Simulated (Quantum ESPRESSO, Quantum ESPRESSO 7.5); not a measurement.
**1T-SnS2, 1 layer against a metal electrode: a series in the charge of the slab**

What law, if any, do the results for 1T-SnS2, 1 layer against a metal electrode follow against the charge of the slab?

Program: Quantum ESPRESSO 7.5. Level of theory: plane-wave DFT, PBE, GBRV ultrasoft pseudopotentials (geometry by pw.x at PBE-D3(BJ), GBRV ultrasoft). Results are calculated unless marked as measured.

## (1) Starting point

The cell holds 3 atoms: 2 S and 1 Sn. Cell: a = 3.700 Å, b = 3.700 Å, c = 17.815 Å, α = 90.0°, β = 90.0°, γ = 120.0°. It derives from SnS2. Vacuum lies along c.

Structure file:

```cif
data_structure
_symmetry_space_group_name_H-M 'P 1'
_symmetry_Int_Tables_number 1
_cell_length_a 3.7000
_cell_length_b 3.7000
_cell_length_c 17.8152
_cell_angle_alpha 90.000
_cell_angle_beta 90.000
_cell_angle_gamma 120.000
_cell_volume 211.21
loop_
_atom_site_label
_atom_site_type_symbol
_atom_site_fract_x
_atom_site_fract_y
_atom_site_fract_z
_atom_site_occupancy
S1 S 0.66667 0.33333 0.44906 1
Sn2 Sn 0.00000 0.00000 0.50000 1
S3 S 0.33333 0.66667 0.55094 1
```

Set-up: The slab is relaxed neutral under PBE-D3(BJ), then held. ESM with bc3: vacuum below and a metal electrode about 6 Å above the top atoms. Fermi-Dirac smearing of 0.004 Ry and a dense mesh. Charges are set per cell from the starting area.

Members 2, 3, 4.5, 6, 7 and 8 took the same steps and show in the table alone.

## (2) Relaxing cell and ions of the reference

What the set-up leaves free in this member is relaxed.

ref.relax.in

```
&control
  prefix = 'ref.relax'
  outdir = './out'
  pseudo_dir = './pseudo'
  nstep = 80
  forc_conv_thr = 0.0004
  calculation = 'vc-relax'
  etot_conv_thr = 1e-06
/
&system
  ibrav = 0
  nat = 3
  ntyp = 2
  ecutwfc = 50
  ecutrho = 250
  vdw_corr = 'grimme-d3'
  dftd3_version = 4
  occupations = 'smearing'
  smearing = 'fd'
  degauss = 0.004
/
&electrons
  conv_thr = 1e-09
  mixing_beta = 0.4
  electron_maxstep = 120
  mixing_mode = 'plain'
/
&ions
/
&cell
  cell_dofree = '2Dxy'
  press_conv_thr = 0.3
/
ATOMIC_SPECIES
  S   32.0600  s_pbe_v1.4.uspp.F.UPF
  Sn  118.7100  sn_pbe_v1.4.uspp.F.UPF
CELL_PARAMETERS angstrom
  3.70000000000000 0.00000000000000 0.00000000000000
  -1.85000000000000 3.20429399400242 0.00000000000000
  0.00000000000000 0.00000000000000 17.81516684265295
ATOMIC_POSITIONS crystal
  S   0.666666666700 0.333333333300 0.449055575547
  Sn  0.000000000000 0.000000000000 0.500000000000
  S   0.333333333300 0.666666666700 0.550944424453
K_POINTS automatic
  12 12 1 0 0 0
```

On the command line:

```console
OMP_NUM_THREADS=1 mpirun -n 4 pw.x -nk 4 -in ref.relax.in > ref.relax.out
```

Log:

```text
Program PWSCF v.7.5 starts
[citation notice left out]

     Parallel version (MPI & OpenMP), running on       4 processor cores
     Number of MPI processes:                 4
     Threads/MPI process:                     1

     MPI processes distributed on     1 nodes
[...]
Current dimensions of program PWSCF are:
     Max number of different atomic species (ntypx) = 10
     Max number of k-points (npk) =  40000
     Max angular momentum in pseudopotentials (lmaxx) =  4
     Message from routine setup:
     using ibrav=0 with symmetry is DISCOURAGED, use correct ibrav instead

     K-points division:     npool     =       4
     Subspace diagonalization in iterative solution of the eigenvalue problem:
     a serial algorithm will be used

     G-vector sticks info
     --------------------
     sticks:   dense  smooth     PW     G-vecs:    dense   smooth      PW
     Sum         847     673    199                95395    68263   10949

     Using Slab Decomposition

     bravais-lattice index     =            0
     lattice parameter (alat)  =       6.9920  a.u.
     unit-cell volume          =    1425.3469 (a.u.)^3
     number of atoms/cell      =            3
     number of atomic types    =            2
     number of electrons       =        26.00
     number of Kohn-Sham states=           17
     kinetic-energy cutoff     =      50.0000  Ry
     charge density cutoff     =     250.0000  Ry
     scf convergence threshold =      1.0E-09
     mixing beta               =       0.4000
     number of iterations used =            8  plain     mixing
     energy convergence thresh.=      1.0E-06
     force convergence thresh. =      4.0E-04
     press convergence thresh. =      3.0E-01
     Exchange-correlation=  SLA  PW   PBX  PBC
                           (   1   4   3   4   0   0   0)
     nstep                     =           80

     celldm(1)=   6.991987  celldm(2)=   0.000000  celldm(3)=   0.000000
     celldm(4)=   0.000000  celldm(5)=   0.000000  celldm(6)=   0.000000

     crystal axes: (cart. coord. in units of alat)
               a(1) = (   1.000000   0.000000   0.000000 )
               a(2) = (  -0.500000   0.866025   0.000000 )
               a(3) = (   0.000000   0.000000   4.814910 )

     reciprocal axes: (cart. coord. in units 2 pi/alat)
               b(1) = (  1.000000  0.577350 -0.000000 )
               b(2) = (  0.000000  1.154701  0.000000 )
               b(3) = (  0.000000 -0.000000  0.207688 )

     PseudoPot. # 1 for S  read from file:
     ./pseudo/s_pbe_v1.4.uspp.F.UPF
     Pseudo is Ultrasoft + core correction, Zval =  6.0
     Generated by new atomic code, or converted to UPF format
     Using radial grid of  907 points,  6 beta functions with:
                l(1) =   0
                l(2) =   0
                l(3) =   1
                l(4) =   1
                l(5) =   2
                l(6) =   2
     Q(r) pseudized with  8 coefficients,  rinner =    1.300   1.300   1.300
                                                       1.300   1.300

     PseudoPot. # 2 for Sn read from file:
     ./pseudo/sn_pbe_v1.4.uspp.F.UPF
     Pseudo is Ultrasoft + core correction, Zval = 14.0
     Generated by new atomic code, or converted to UPF format
     Using radial grid of  891 points,  6 beta functions with:
                l(1) =   0
                l(2) =   0
                l(3) =   1
                l(4) =   1
                l(5) =   2
                l(6) =   2
     Q(r) pseudized with  8 coefficients,  rinner =    1.350   1.350   1.350
                                                       1.350   1.350

     atomic species   valence    mass     pseudopotential
     S                 6.00    32.06000     S ( 1.00)
     Sn               14.00   118.71000     Sn( 1.00)

     12 Sym. Ops., with inversion, found

   Cartesian axes

     site n.     atom                  positions (alat units)
         1        S      tau(   1) = (   0.5000000   0.2886751   2.1621622  )
         2        Sn     tau(   2) = (   0.0000000   0.0000000   2.4074550  )
         3        S      tau(   3) = (  -0.0000000   0.5773503   2.6527478  )

     --------------------------------------------
     DFT-D3 Dispersion Correction (3-body terms):
     --------------------------------------------
       Reference C6 values for interpolation:

         atom   Coordination number   C6
         S          0.000           268.01
         S          0.995           261.99
         S          1.990           251.62
         Sn         0.000          1255.14
         Sn         0.951          1084.09
         Sn         1.950          1010.83
         Sn         2.926           818.29
         Sn         3.912           672.20

       Values used:

         atom   Coordination number  R0_AB[au]  C6      C8
         S          4.249            3.128    251.62  12327.25
         Sn         7.139            3.957    672.20  84369.06
         S          4.249            3.128    251.62  12327.25

         Molecular C6 ( Ry / a.u.^6 ) =      3319.24

     number of k points=    19  Fermi-Dirac smearing, width (Ry)=  0.0040
                       cart. coord. in units 2pi/alat
        k(    1) = (   0.0000000   0.0000000   0.0000000), wk =   0.0138889
        k(    2) = (   0.0000000   0.0962250   0.0000000), wk =   0.0833333
        k(    3) = (   0.0000000   0.1924501   0.0000000), wk =   0.0833333
        k(    4) = (   0.0000000   0.2886751   0.0000000), wk =   0.0833333
        k(    5) = (   0.0000000   0.3849002   0.0000000), wk =   0.0833333
        k(    6) = (   0.0000000   0.4811252   0.0000000), wk =   0.0833333
        k(    7) = (   0.0000000  -0.5773503   0.0000000), wk =   0.0416667
        k(    8) = (   0.0833333   0.1443376   0.0000000), wk =   0.0833333
        k(    9) = (   0.0833333   0.2405626   0.0000000), wk =   0.1666667
        k(   10) = (   0.0833333   0.3367877   0.0000000), wk =   0.1666667
[...]
k(   19) = (   0.3333333   0.5773503   0.0000000), wk =   0.0277778

     Dense  grid:    95395 G-vectors     FFT dimensions: (  36,  36, 180)

     Smooth grid:    68263 G-vectors     FFT dimensions: (  32,  32, 160)

     Estimated max dynamical RAM per process >     157.41 MB

     Estimated total dynamical RAM >     559.78 MB

     Check: negative core charge=   -0.000001

     Initial potential from superposition of free atoms

     starting charge      24.9999, renormalised to      26.0000

     negative rho (up, down):  1.794E-04 0.000E+00
     Starting wfcs are   17 randomized atomic wfcs

[...]
Forces acting on atoms (cartesian axes, Ry/au):

     atom    1 type  1   force =     0.00000000   -0.00000000   -0.08318357
     atom    2 type  2   force =     0.00000000   -0.00000000    0.00000000
     atom    3 type  1   force =    -0.00000000    0.00000000    0.08318357

     Total force =     0.117639     Total SCF correction =     0.000058

     Computing stress (Cartesian axis) and pressure

     negative rho (up, down):  3.552E-04 0.000E+00
          total   stress  (Ry/bohr**3)                   (kbar)     P=       17.53
   0.00006848  -0.00000000  -0.00000000           10.07       -0.00       -0.00
  -0.00000000   0.00006848  -0.00000000           -0.00       10.07       -0.00
   0.00000000   0.00000000   0.00022052            0.00        0.00       32.44

     Energy error            =      7.3E-02 Ry
     Gradient error          =      8.3E-02 Ry/Bohr
     Cell gradient error     =      1.0E+01 kbar

     number of scf cycles    =   3
     number of bfgs steps    =   2

     enthalpy           old  =    -207.4490753459 Ry
     enthalpy           new  =    -207.5223233220 Ry

     CASE: enthalpy          _new < enthalpy          _old

     new trust radius        =       0.2653680826 bohr
     new conv_thr            =       0.0000000010 Ry

     new unit-cell volume =   1577.80227 a.u.^3 (   233.80617 Ang^3 )
     density =      1.29850 g/cm^3

CELL_PARAMETERS (angstrom)
   3.892850497  -0.000000000   0.000000000
  -1.946425248   3.371307423   0.000000000
   0.000000000   0.000000000  17.815166843

ATOMIC_POSITIONS (crystal)
S                0.6666666667        0.3333333333        0.4262338953
Sn              -0.0000000000       -0.0000000000        0.5000000000
S                0.3333333333        0.6666666667        0.5737661047

[...]
NEW-OLD atomic charge density approx. for the potential
     New effective cutoffs (rho, wfc):  248.71   49.77

     negative rho (up, down):  3.618E-04 0.000E+00

     total cpu time spent up to now is       50.0 secs

     per-process dynamical memory:    87.6 Mb

[...]
!    total energy              =    -207.55058557 Ry
[...]
Total force =     0.039869     Total SCF correction =     0.000038
[...]
number of bfgs steps    =   3
[...]
new trust radius        =       0.1030049162 bohr
[...]
!    total energy              =    -207.55480399 Ry
[...]
Total force =     0.015367     Total SCF correction =     0.000051
[...]
number of bfgs steps    =   4
[...]
new trust radius        =       0.0903119456 bohr
[...]
!    total energy              =    -207.55851744 Ry
[...]
Total force =     0.002504     Total SCF correction =     0.000029
[...]
number of bfgs steps    =   5
[...]
new trust radius        =       0.0993431401 bohr
[...]
!    total energy              =    -207.56356932 Ry
[...]
Total force =     0.018176     Total SCF correction =     0.000004
[...]
number of bfgs steps    =   6
[...]
new trust radius        =       0.1490147102 bohr
[...]
!    total energy              =    -207.56927310 Ry
[...]
Total force =     0.027019     Total SCF correction =     0.000027
[...]
number of bfgs steps    =   7
[...]
new trust radius        =       0.2166595523 bohr
[...]
!    total energy              =    -207.57405332 Ry
[...]
Total force =     0.019470     Total SCF correction =     0.000004
[...]
number of bfgs steps    =   8
[...]
new trust radius        =       0.0466063551 bohr
[...]
!    total energy              =    -207.57486050 Ry
[...]
Total force =     0.004789     Total SCF correction =     0.000030
[...]
number of bfgs steps    =   9
[...]
new trust radius        =       0.0180189194 bohr
[...]
Self-consistent Calculation

     iteration #  1     ecut=    50.00 Ry     beta= 0.40
     Davidson diagonalization with overlap
     ethr =  1.00E-06,  avg # of iterations =  6.0

     Threshold (ethr) on eigenvalues was too large:
     Diagonalizing with lowered threshold

     Davidson diagonalization with overlap
     ethr =  6.13E-08,  avg # of iterations =  3.5

     negative rho (up, down):  2.096E-04 0.000E+00

     total cpu time spent up to now is      149.6 secs

     total energy              =    -207.57491803 Ry
     estimated scf accuracy    <       0.00001606 Ry

[...]
iteration #  8     ecut=    50.00 Ry     beta= 0.40
[...]
negative rho (up, down):  2.097E-04 0.000E+00

[...]
End of self-consistent calculation

          k = 0.0000 0.0000 0.0000 (  8505 PWs)   bands (ev):

   -23.2051 -23.2051 -23.1594 -23.1345 -23.1345 -15.8759 -14.1321  -7.3730
    -3.3208  -2.8343  -2.8343  -2.4596  -2.4596   0.1027   1.5279   3.1176
     3.1176

          k = 0.0000 0.0977 0.0000 (  8481 PWs)   bands (ev):

   -23.2088 -23.2005 -23.1561 -23.1377 -23.1344 -15.7985 -14.0743  -7.3851
    -3.4340  -3.2691  -3.0624  -2.7654  -2.3936   0.3998   1.9324   2.9502
     3.2885

          k = 0.0000 0.1954 0.0000 (  8481 PWs)   bands (ev):

   -23.2206 -23.1889 -23.1498 -23.1428 -23.1339 -15.5701 -13.9140  -7.4713
    -4.4813  -3.4860  -3.4718  -3.1780  -2.3827   0.6092   2.3477   3.2977
     3.6885

          k = 0.0000 0.2930 0.0000 (  8506 PWs)   bands (ev):

   -23.2390 -23.1763 -23.1579 -23.1310 -23.1298 -15.2060 -13.6933  -7.7747
    -5.4327  -4.1236  -3.9207  -3.0577  -2.4546   0.2310   2.5624   3.8016
     4.0594

          k = 0.0000 0.3907 0.0000 (  8516 PWs)   bands (ev):

   -23.2587 -23.1692 -23.1668 -23.1200 -23.1171 -14.7430 -13.4912  -8.3397
    -6.1206  -4.4645  -4.2799  -2.9627  -2.5523  -0.2985   2.5693   3.7749
     4.2300

          k = 0.0000 0.4884 0.0000 (  8516 PWs)   bands (ev):

   -23.2736 -23.1729 -23.1672 -23.1094 -23.1068 -14.2668 -13.4138  -8.8857
    -6.5846  -4.5130  -4.5051  -2.9367  -2.6286  -0.6867   2.4567   3.7198
     4.2558

[...]
the Fermi energy is    -1.5665 ev

!    total energy              =    -207.57491883 Ry
     estimated scf accuracy    <          2.2E-12 Ry
     smearing contrib. (-TS)   =      -0.00000001 Ry
     internal energy E=F+TS    =    -207.57491882 Ry

     The total energy is F=E-TS. E is the sum of the following terms:
     one-electron contribution =    -758.51774771 Ry
     hartree contribution      =     385.96481648 Ry
     xc contribution           =     -59.96069136 Ry
     ewald contribution        =     224.99001547 Ry
     DFT-D3 Dispersion         =      -0.05131170 Ry

     convergence has been achieved in   8 iterations

     negative rho (up, down):  2.097E-04 0.000E+00

     Forces acting on atoms (cartesian axes, Ry/au):

     atom    1 type  1   force =    -0.00000000    0.00000000   -0.00003656
     atom    2 type  2   force =     0.00000000    0.00000000    0.00000000
     atom    3 type  1   force =    -0.00000000   -0.00000000    0.00003656

     Total force =     0.000052     Total SCF correction =     0.000001

     Computing stress (Cartesian axis) and pressure

     negative rho (up, down):  2.097E-04 0.000E+00
          total   stress  (Ry/bohr**3)                   (kbar)     P=       -1.02
   0.00000001  -0.00000000   0.00000000            0.00       -0.00        0.00
  -0.00000000   0.00000001   0.00000000           -0.00        0.00        0.00
   0.00000000   0.00000000  -0.00002088            0.00        0.00       -3.07

     Energy err
```

It took 3.2 min on 4 MPI ranks of Intel Xeon Platinum 8559C (Emerald Rapids), shared host; peak memory 0.78 GiB.

Step by step:

```
step  energy less that of the first step (eV)  largest force (eV/Å)  volume (Å³)
   1                                   0.0000                6.1577       211.21
   2                                  -1.8517                3.9210       221.10
   3                                  -2.8482                2.1387       228.90
   4                                  -3.2328                0.7248       233.81
   5                                  -3.2902                0.2794       233.60
   6                                  -3.3407                0.0455       230.95
   7                                  -3.4094                0.3304       225.18
   8                                  -3.4870                0.4912       216.65
   9                                  -3.5521                0.3540       204.55
  10                                  -3.5631                0.0871       204.48
  11                                  -3.5638                0.0009       204.98
  12                                  -3.5638                0.0000       204.98
  13                                  -3.5521                0.0000       204.98
```

| cell as run | before | after | change |
| --- | --- | --- | --- |
| a (Å) | 3.700 | 3.645 | -1.5 % |
| b (Å) | 3.700 | 3.645 | -1.5 % |

The atoms that moved most (Å, along periodic axes as changes of fractional coordinates times the final cell, across vacuum about the mean position):

```
atom     dx     dy      dz  length
  S1  0.000  0.000  -0.583   0.583
  S3  0.000  0.000   0.583   0.583
```

Final coordinates:

```cif
data_structure
_symmetry_space_group_name_H-M 'P 1'
_symmetry_Int_Tables_number 1
_cell_length_a 3.6449
_cell_length_b 3.6449
_cell_length_c 17.8152
_cell_angle_alpha 90.000
_cell_angle_beta 90.000
_cell_angle_gamma 120.000
_cell_volume 204.98
loop_
_atom_site_label
_atom_site_type_symbol
_atom_site_fract_x
_atom_site_fract_y
_atom_site_fract_z
_atom_site_occupancy
S1 S 0.66667 0.33333 0.41634 1
Sn2 Sn 0.00000 0.00000 0.50000 1
S3 S 0.33333 0.66667 0.58366 1
```

 The last row is no step: it is a fresh SCF in the final cell with a new plane-wave basis, +12 meV from the row before, a sign that the cell is biased by the basis (Pulay stress).

Read from the output:

```
free energy  : -2824.1889 eV
Fermi energy : -1.566 eV
```

(Continued in part 2 of 3.)

[Logs are printed without paths, hosts, clocks, repeated set-up lines and the standing remarks that a program may print on its own settings, such as how far it seeks lower states.]

[Hosts, paths, dates, database ids (printed as entryN), source tags and the programs' standing remarks are cut or masked in the printed files.]

[Maps of the electrostatic potential energy from the unnamed code leave out the sawtooth potential of an applied field or a dipole correction, so their vacuum need not be flat; planar profiles and work functions include it.]
